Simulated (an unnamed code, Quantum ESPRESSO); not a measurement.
# Zn(0001), 4 layers: capacitance across a vacuum gap, part 4 of 6

Wanted: the capacitance of Zn(0001), 4 layers by the effective screening medium.

Quantum ESPRESSO 7.5; plane-wave DFT, PBEsol, GBRV ultrasoft pseudopotentials; geometry by the unnamed code with PAW datasets.

So far. Step 8 (SCF with pw.x: charge 0.0368 e): The electrode's potential over the Fermi level goes from 5.889 to 7.868 eV, the far face's from 3.988 to 4.015 eV. Step 8 (SCF with pw.x: charge 0.0368 e): Gauss's law asks for a slope of 180.95 q/A = 1.087 eV/Å in the gap; the run gives 1.087.

## (10) Self-consistent run: constant Fermi level -5.5 eV

GC-SCF turns the question round: the Fermi level is set (gcscf_mu, against the electrode) and the charge is found.

Input file mu0.in:

```
&control
  prefix = 'mu0'
  outdir = './out'
  pseudo_dir = './pseudo'
  calculation = 'scf'
  tprnfor = .true.
/
&system
  ibrav = 0
  nat = 4
  ntyp = 1
  ecutwfc = 40
  ecutrho = 200
  occupations = 'smearing'
  smearing = 'mv'
  degauss = 0.02
  assume_isolated = 'esm'
  esm_bc = 'bc3'
  lgcscf = .true.
  gcscf_mu = -5.5
  gcscf_conv_thr = 0.001
/
&electrons
  conv_thr = 1e-09
  mixing_beta = 0.2
  electron_maxstep = 160
  mixing_mode = 'TF'
  diagonalization = 'rmm-davidson'
  diago_rmm_conv = .false.
  diago_full_acc = .true.
/
ATOMIC_SPECIES
  Zn  65.3800  zn_pbesol_v1.uspp.F.UPF
CELL_PARAMETERS angstrom
  2.66000000001928 0.00000000000000 0.00000000000000
  1.33000000000964 2.30362757408330 0.00000000000000
  0.00000000000000 0.00000000000000 22.40544000000000
ATOMIC_POSITIONS crystal
  Zn  0.666666666667 0.666666666667 -0.054085422213
  Zn  0.000000000000 0.000000000000 0.056087821487
  Zn  0.666666666667 0.666666666667 0.166305274629
  Zn  -0.000000000000 0.000000000000 0.277245511906
K_POINTS automatic
  12 12 1 0 0 0
```

Launch:

```sh
> OMP_NUM_THREADS=1 mpirun -n 4 pw.x -nk 4 -in mu0.in > mu0.out
```

The program printed:

```text
[banner, memory and clock lines left out]
Program PWSCF v.7.5 starts
[citation notice left out]

[...]
Message from routine iosys:
[...]
Message from routine setup:
[...]
bravais-lattice index     =            0
     lattice parameter (alat)  =       5.0267  a.u.
     unit-cell volume          =     926.4969 (a.u.)^3
     number of atoms/cell      =            4
     number of atomic types    =            1
     number of electrons       =        80.00
     number of Kohn-Sham states=           48
     kinetic-energy cutoff     =      40.0000  Ry
     charge density cutoff     =     200.0000  Ry
     scf convergence threshold =      1.0E-09
     mixing beta               =       0.2000
     number of iterations used =            8  TF        mixing
     Exchange-correlation= SLA  PW   PSX  PSC
                           (   1   4  10   8   0   0   0)

     Effective Screening Medium Method
     Boundary Conditions: Vacuum-Slab-Metal
     total charge in unit cell        =   0.0000
     grid points for fit at edges     =        4

     >>>>> Grand-Canonical SCF is activated <<<<<
     Initial Total Charge  =     0.000000 e
     Target Fermi Energy   =    -5.500000 eV
     Thr. of Fermi Energy  =     0.001000 eV
     Wave-shift of Kerker  =     0.400000 bohr^-1
     Wave-shift of Hartree =     1.500000 bohr^-1
     Mixing Rate of Fermi  =     0.050000

[...]
PseudoPot. # 1 for Zn read from file:
     ./pseudo/zn_pbesol_v1.uspp.F.UPF
     Pseudo is Ultrasoft, Zval = 20.0
     Generated by new atomic code, or converted to UPF format
     Using radial grid of  943 points,  6 beta functions with:
                l(1) =   0
                l(2) =   0
                l(3) =   1
                l(4) =   1
                l(5) =   2
                l(6) =   2
     Q(r) pseudized with  8 coefficients,  rinner =    1.100   1.100   1.100
                                                       1.100   1.100

     atomic species   valence    mass     pseudopotential
     Zn               20.00    65.38000     Zn( 1.00)

      6 Sym. Ops. (no inversion) found

[...]
number of k points=    19  Marzari-Vanderbilt smearing, width (Ry)=  0.0200
[...]
Dense  grid:    44267 G-vectors     FFT dimensions: (  24,  24, 192)

     Smooth grid:    31629 G-vectors     FFT dimensions: (  24,  24, 180)

     Initial potential from superposition of free atoms

     starting charge      79.9995, renormalised to      80.0000

     negative rho (up, down):  5.368E-04 0.000E+00
     Starting wfcs are   52 randomized atomic wfcs

     Self-consistent Calculation

     iteration #  1     ecut=    40.00 Ry     beta= 0.20
     Davidson diagonalization with overlap
     ethr =  1.00E-05,  avg # of iterations = 56.0

     negative rho (up, down):  5.132E-04 0.000E+00

     total energy              =   -1844.94684740 Ry
     estimated scf accuracy    <       0.07625931 Ry

     total charge of GC-SCF    =       0.00112856 e
     the Fermi energy          =      -4.15099329 eV
                        (error :       1.34900671 eV)

     iteration #  2     ecut=    40.00 Ry     beta= 0.20
[...]
negative rho (up, down):  4.978E-04 0.000E+00

[...]
total energy              =   -1844.92975497 Ry
     estimated scf accuracy    <       0.03129616 Ry

     total charge of GC-SCF    =       0.00319019 e
     the Fermi energy          =      -4.44279620 eV
                        (error :       1.05720380 eV)

     iteration #  3     ecut=    40.00 Ry     beta= 0.20
     RMM-DIIS diagonalization
[...]
negative rho (up, down):  4.729E-04 0.000E+00

[...]
total energy              =   -1844.93642384 Ry
     estimated scf accuracy    <       0.00846974 Ry

     total charge of GC-SCF    =       0.00476893 e
     the Fermi energy          =      -4.83771061 eV
                        (error :       0.66228939 eV)

     iteration #  4     ecut=    40.00 Ry     beta= 0.20
     RMM-DIIS diagonalization
[...]
negative rho (up, down):  5.133E-04 0.000E+00

[...]
total energy              =   -1844.93132797 Ry
     estimated scf accuracy    <       0.01427661 Ry

     total charge of GC-SCF    =       0.00766557 e
     the Fermi energy          =      -4.82314795 eV
                        (error :       0.67685205 eV)

     iteration #  5     ecut=    40.00 Ry     beta= 0.20
[...]
negative rho (up, down):  4.412E-04 0.000E+00

[...]
total energy              =   -1844.93578147 Ry
     estimated scf accuracy    <       0.00018874 Ry

     total charge of GC-SCF    =       0.00837666 e
     the Fermi energy          =      -5.26607290 eV
                        (error :       0.23392710 eV)

     iteration #  6     ecut=    40.00 Ry     beta= 0.20
     RMM-DIIS diagonalization
     c_bands:  1 eigenvalues not converged
     c_bands:  1 eigenvalues not converged
     c_bands:  1 eigenvalues not converged
     c_bands:  1 eigenvalues not converged
[...]
negative rho (up, down):  3.903E-04 0.000E+00

[...]
total energy              =   -1844.93703982 Ry
     estimated scf accuracy    <       0.00072729 Ry

     total charge of GC-SCF    =       0.00892042 e
     the Fermi energy          =      -5.32410408 eV
                        (error :       0.17589592 eV)

[...]
iteration # 31     ecut=    40.00 Ry     beta= 0.20
     RMM-DIIS diagonalization
     c_bands:  2 eigenvalues not converged
[...]
negative rho (up, down):  4.369E-04 0.000E+00

[...]
total energy              =   -1844.93285968 Ry
     estimated scf accuracy    <          4.1E-10 Ry

     total charge of GC-SCF    =       0.01467838 e
     the Fermi energy          =      -5.49821525 eV
                        (error :       0.00178475 eV)

     iteration # 32     ecut=    40.00 Ry     beta= 0.20
     RMM-DIIS diagonalization
     c_bands:  1 eigenvalues not converged
     c_bands:  1 eigenvalues not converged
     c_bands:  1 eigenvalues not converged
     c_bands:  2 eigenvalues not converged
     c_bands:  2 eigenvalues not converged
[...]
negative rho (up, down):  4.379E-04 0.000E+00

[...]
total energy              =   -1844.93283991 Ry
     estimated scf accuracy    <          5.9E-10 Ry

     total charge of GC-SCF    =       0.01468165 e
     the Fermi energy          =      -5.49841312 eV
                        (error :       0.00158688 eV)

     iteration # 33     ecut=    40.00 Ry     beta= 0.20
     RMM-DIIS diagonalization
     c_bands:  1 eigenvalues not converged
     c_bands:  1 eigenvalues not converged
     c_bands:  1 eigenvalues not converged
     c_bands:  2 eigenvalues not converged
     c_bands:  1 eigenvalues not converged
[...]
negative rho (up, down):  4.470E-04 0.000E+00

[...]
total energy              =   -1844.93264930 Ry
     estimated scf accuracy    <          2.0E-10 Ry

     total charge of GC-SCF    =       0.01471566 e
     the Fermi energy          =      -5.49851520 eV
                        (error :       0.00148480 eV)

     iteration # 34     ecut=    40.00 Ry     beta= 0.20
     RMM-DIIS diagonalization
     c_bands:  3 eigenvalues not converged
     c_bands:  3 eigenvalues not converged
     c_bands:  3 eigenvalues not converged
     c_bands:  4 eigenvalues not converged
     c_bands:  4 eigenvalues not converged
[...]
negative rho (up, down):  4.563E-04 0.000E+00

[...]
End of self-consistent calculation

          k = 0.0000 0.0000 0.0000 (  3913 PWs)   bands (ev):

  -131.9591-131.9465-131.7570-131.7334 -86.2711 -86.2572 -86.2544 -86.2544
   -86.2418 -86.2418 -86.0780 -86.0546 -86.0498 -86.0498 -86.0263 -86.0263
   -15.8338 -14.9725 -14.2856 -14.2228 -13.5169 -13.3424 -13.3424 -13.3149
   -13.3149 -13.2825 -13.1259 -13.1259 -13.1025 -13.1025 -12.9007 -12.9007
   -12.7988 -12.7988 -12.6355 -12.6355 -12.6139 -12.6139 -12.3904 -10.3216
    -8.1379  -5.0729  -2.5264  -1.6496  -1.3000   0.4411   0.6257   3.3931

          k = 0.0000 0.0962 0.0000 (  3913 PWs)   bands (ev):

  -131.9589-131.9464-131.7568-131.7332 -86.2708 -86.2572 -86.2562 -86.2549
   -86.2437 -86.2423 -86.0778 -86.0544 -86.0517 -86.0503 -86.0283 -86.0268
   -15.6297 -14.7837 -14.1547 -14.1230 -13.4991 -13.3679 -13.3422 -13.2993
   -13.2950 -13.2686 -13.1517 -13.1287 -13.0810 -13.0574 -12.9622 -12.9125
   -12.8899 -12.8039 -12.6914 -12.6563 -12.6409 -12.6195 -12.1671 -10.1718
    -7.8666  -4.8711  -2.3362  -1.4546  -1.1032   0.6402   0.8179   3.5874

[...]
the Fermi energy is    -5.4996 ev

!    total energy              =   -1844.93259275 Ry
     estimated scf accuracy    <          5.4E-11 Ry

!    total charge of GC-SCF    =       0.01473700 e
     smearing contrib. (-TS)   =      -0.00126169 Ry
     internal energy E=F+TS    =   -1844.93133106 Ry

     The total energy is F=E-TS. E is the sum of the following terms:
     one-electron contribution = -100084.43952055 Ry
     hartree contribution      =   50014.84480192 Ry
     xc contribution           =    -166.75200328 Ry
     ewald contribution        =   48391.42134817 Ry
     pot.stat. contrib. (-muN) =      -0.00595732 Ry

     convergence has been achieved in  34 iterations

     Forces acting on atoms (cartesian axes, Ry/au):

     atom    1 type  1   force =     0.00000000    0.00000000    0.00501092
     atom    2 type  1   force =     0.00000000    0.00000000    0.00072572
     atom    3 type  1   force =     0.00000000    0.00000000   -0.00037563
     atom    4 type  1   force =     0.00000000    0.00000000   -0.00540200

     Total force =     0.007413     Total SCF correction =     0.000232

[...]
```

This step gave:

| Item | Value |
| --- | --- |
| Fermi energy | -5.500 eV |
| charge found by GC-SCF | 0.01474 e |
| vacuum line at the lower end of the cell, over the Fermi level | 3.983 eV |
| slope of the potential above | 0.4359 eV/Å |
| vacuum line at the upper end of the cell, over the Fermi level | 5.499 eV |

The potential energy, planar mean oscillates, so the rows of the table below give means over windows of 1 Å about each position, cut where the curve ends. Its maxima inside the range that stand out by 2 % of the span (Å: eV): 0.0: 0.627, 2.5: 0.569, 5.0: 0.684. Its minima: -1.2: -15.2, 1.3: -15.5, 3.7: -15.5, 6.2: -15.2.

Electrostatic potential energy of an electron; zero at the Fermi level. Potential energy, planar mean against z; means over each step:

```csv
z (Å),"potential energy, planar mean (eV)"
-11,3.98
-10,3.98
-9,3.98
-8,3.98
-7,3.98
-6,3.98
-5,3.98
-4,3.94
-3,3.41
-2,-3.36
-1,-11.8
0,-0.671
1,-11.5
2,-4.66
3,-4.91
4,-11.3
5,-0.573
6,-11.8
7,-3.36
8,3.61
9,4.51
10,4.97
11,5.32
```

Gauss's law asks for a slope of 180.95 q/A = 0.435 eV/Å in the gap; the run gives 0.436.

## (11) Self-consistent run: constant Fermi level -5.0 eV

mu1.in is the input of step 10 with these lines changed:

```diff
@@ -1,3 +1,3 @@
 &control
-  prefix = 'mu0'
+  prefix = 'mu1'
   outdir = './out'
@@ -19,3 +19,3 @@
   lgcscf = .true.
-  gcscf_mu = -5.5
+  gcscf_mu = -5.0
   gcscf_conv_thr = 0.001
```

Launch:

```sh
> OMP_NUM_THREADS=1 mpirun -n 4 pw.x -nk 4 -in mu1.in > mu1.out
```

The program printed:

```text
[banner, memory and clock lines left out]
Program PWSCF v.7.5 starts
[...]
Message from routine iosys:
[...]
Message from routine setup:
[...]
number of electrons       =        80.00
     number of Kohn-Sham states=           48
     kinetic-energy cutoff     =      40.0000  Ry
     charge density cutoff     =     200.0000  Ry
[...]
number of k points=    19  Marzari-Vanderbilt smearing, width (Ry)=  0.0200
[...]
Dense  grid:    44267 G-vectors     FFT dimensions: (  24,  24, 192)
[...]
negative rho (up, down):  5.368E-04 0.000E+00
     Starting wfcs are   52 randomized atomic wfcs
[...]
negative rho (up, down):  5.133E-04 0.000E+00
[...]
estimated scf accuracy    <       0.07594678 Ry
[...]
the Fermi energy          =      -4.12599329 eV
[...]
negative rho (up, down):  4.982E-04 0.000E+00
[...]
estimated scf accuracy    <       0.03072213 Ry
[...]
the Fermi energy          =      -4.34457969 eV
[...]
negative rho (up, down):  4.812E-04 0.000E+00
[...]
estimated scf accuracy    <       0.00823645 Ry
[...]
the Fermi energy          =      -4.61519125 eV
[...]
negative rho (up, down):  5.143E-04 0.000E+00
[...]
estimated scf accuracy    <       0.01164386 Ry
[...]
the Fermi energy          =      -4.57453323 eV
[...]
negative rho (up, down):  4.475E-04 0.000E+00
[...]
estimated scf accuracy    <       0.00038427 Ry
[...]
the Fermi energy          =      -4.83612602 eV
[...]
negative rho (up, down):  3.874E-04 0.000E+00
[...]
estimated scf accuracy    <       0.00170615 Ry
[...]
the Fermi energy          =      -4.90459256 eV
[...]
negative rho (up, down):  3.437E-04 0.000E+00
[...]
estimated scf accuracy    <       0.00007394 Ry
[...]
the Fermi energy          =      -4.88649613 eV
[...]
negative rho (up, down):  3.201E-04 0.000E+00
[...]
estimated scf accuracy    <       0.00000659 Ry
[...]
the Fermi energy          =      -4.89529723 eV
[...]
negative rho (up, down):  2.925E-04 0.000E+00
[...]
estimated scf accuracy    <       0.00008994 Ry
[...]
the Fermi energy          =      -4.91590334 eV
[...]
negative rho (up, down):  2.604E-04 0.000E+00
[...]
estimated scf accuracy    <       0.00004261 Ry
[...]
the Fermi energy          =      -4.92923541 eV
[...]
negative rho (up, down):  2.327E-04 0.000E+00
[...]
estimated scf accuracy    <       0.00001480 Ry
[...]
the Fermi energy          =      -4.94409880 eV
[...]
negative rho (up, down):  2.264E-04 0.000E+00
[...]
estimated scf accuracy    <       0.00003464 Ry
[...]
the Fermi energy          =      -4.95051135 eV
[...]
negative rho (up, down):  2.085E-04 0.000E+00
[...]
estimated scf accuracy    <       0.00000155 Ry
[...]
the Fermi energy          =      -4.95611535 eV
[...]
negative rho (up, down):  1.986E-04 0.000E+00
[...]
estimated scf accuracy    <       0.00001421 Ry
[...]
the Fermi energy          =      -4.96371082 eV
[...]
negative rho (up, down):  1.910E-04 0.000E+00
[...]
estimated scf accuracy    <       0.00000015 Ry
[...]
the Fermi energy          =      -4.96586661 eV
[...]
negative rho (up, down):  1.892E-04 0.000E+00
[...]
estimated scf accuracy    <       0.00000014 Ry
[...]
the Fermi energy          =      -4.97216090 eV
[...]
negative rho (up, down):  1.911E-04 0.000E+00
[...]
estimated scf accuracy    <       0.00000008 Ry
[...]
the Fermi energy          =      -4.97608045 eV
[...]
negative rho (up, down):  2.024E-04 0.000E+00
[...]
estimated scf accuracy    <       0.00000007 Ry
[...]
the Fermi energy          =      -4.97975655 eV
[...]
negative rho (up, down):  2.181E-04 0.000E+00
[...]
estimated scf accuracy    <       0.00000006 Ry
[...]
the Fermi energy          =      -4.98564924 eV
[...]
negative rho (up, down):  2.587E-04 0.000E+00
[...]
estimated scf accuracy    <       0.00000003 Ry
[...]
the Fermi energy          =      -4.98857165 eV
[...]
negative rho (up, down):  2.774E-04 0.000E+00
[...]
estimated scf accuracy    <       0.00000002 Ry
[...]
the Fermi energy          =      -4.99495214 eV
[...]
negative rho (up, down):  3.347E-04 0.000E+00
[...]
estimated scf accuracy    <       0.00000001 Ry
[...]
the Fermi energy          =      -4.99673924 eV
[...]
negative rho (up, down):  3.464E-04 0.000E+00
[...]
estimated scf accuracy    <       0.00000001 Ry
[...]
the Fermi energy          =      -5.00046173 eV
[...]
negative rho (up, down):  3.699E-04 0.000E+00
[...]
estimated scf accuracy    <       0.00000001 Ry
[...]
the Fermi energy          =      -5.00101922 eV
[...]
negative rho (up, down):  3.760E-04 0.000E+00
[...]
estimated scf accuracy    <       0.00000004 Ry
[...]
the Fermi energy          =      -5.00161521 eV
[...]
negative rho (up, down):  3.837E-04 0.000E+00
[...]
estimated scf accuracy    <          3.7E-09 Ry
[...]
the Fermi energy          =      -5.00174852 eV
[...]
negative rho (up, down):  4.096E-04 0.000E+00
[...]
estimated scf accuracy    <          2.9E-09 Ry
[...]
the Fermi energy          =      -5.00141850 eV
[...]
negative rho (up, down):  4.256E-04 0.000E+00
[...]
estimated scf accuracy    <          3.0E-09 Ry
[...]
the Fermi energy          =      -5.00051999 eV
[...]
negative rho (up, down):  4.432E-04 0.000E+00
[...]
estimated scf accuracy    <          8.4E-09 Ry
[...]
the Fermi energy          =      -4.99987482 eV
[...]
negative rho (up, down):  4.519E-04 0.000E+00
[...]
the Fermi energy is    -5.0002 ev
!    total energy              =   -1844.93225482 Ry
     estimated scf accuracy    <          4.1E-10 Ry
!    total charge of GC-SCF    =       0.00998665 e
     smearing contrib. (-TS)   =      -0.00128744 Ry
     internal energy E=F+TS    =   -1844.93096737 Ry
[...]
one-electron contribution = -100087.38672743 Ry
     hartree contribution      =   50017.79206084 Ry
     xc contribution           =    -166.75397894 Ry
     ewald contribution        =   48391.42134817 Ry
[...]
convergence has been achieved in  30 iterations
[...]
Total force =     0.007629     Total SCF correction =     0.000625
[...]
```

Read from the output:

- Fermi energy: -5.000 eV
- charge found by GC-SCF: 0.009987 e
- vacuum line at the lower end of the cell, over the Fermi level: 3.985 eV
- slope of the potential above: 0.2958 eV/Å
- vacuum line at the upper end of the cell, over the Fermi level: 5.000 eV

Gauss's law asks for a slope of 180.95 q/A = 0.295 eV/Å in the gap; the run gives 0.296.

(Continued in part 5 of 6.)

[Logs are printed without paths, hosts, clocks, repeated set-up lines and the standing remarks that a program may print on its own settings, such as how far it seeks lower states.]

[Hosts, paths, dates, database ids (printed as entryN), source tags and the programs' standing remarks are cut or masked in the printed files.]

[Maps of the electrostatic potential energy from the unnamed code leave out the sawtooth potential of an applied field or a dipole correction, so their vacuum need not be flat; planar profiles and work functions include it.]
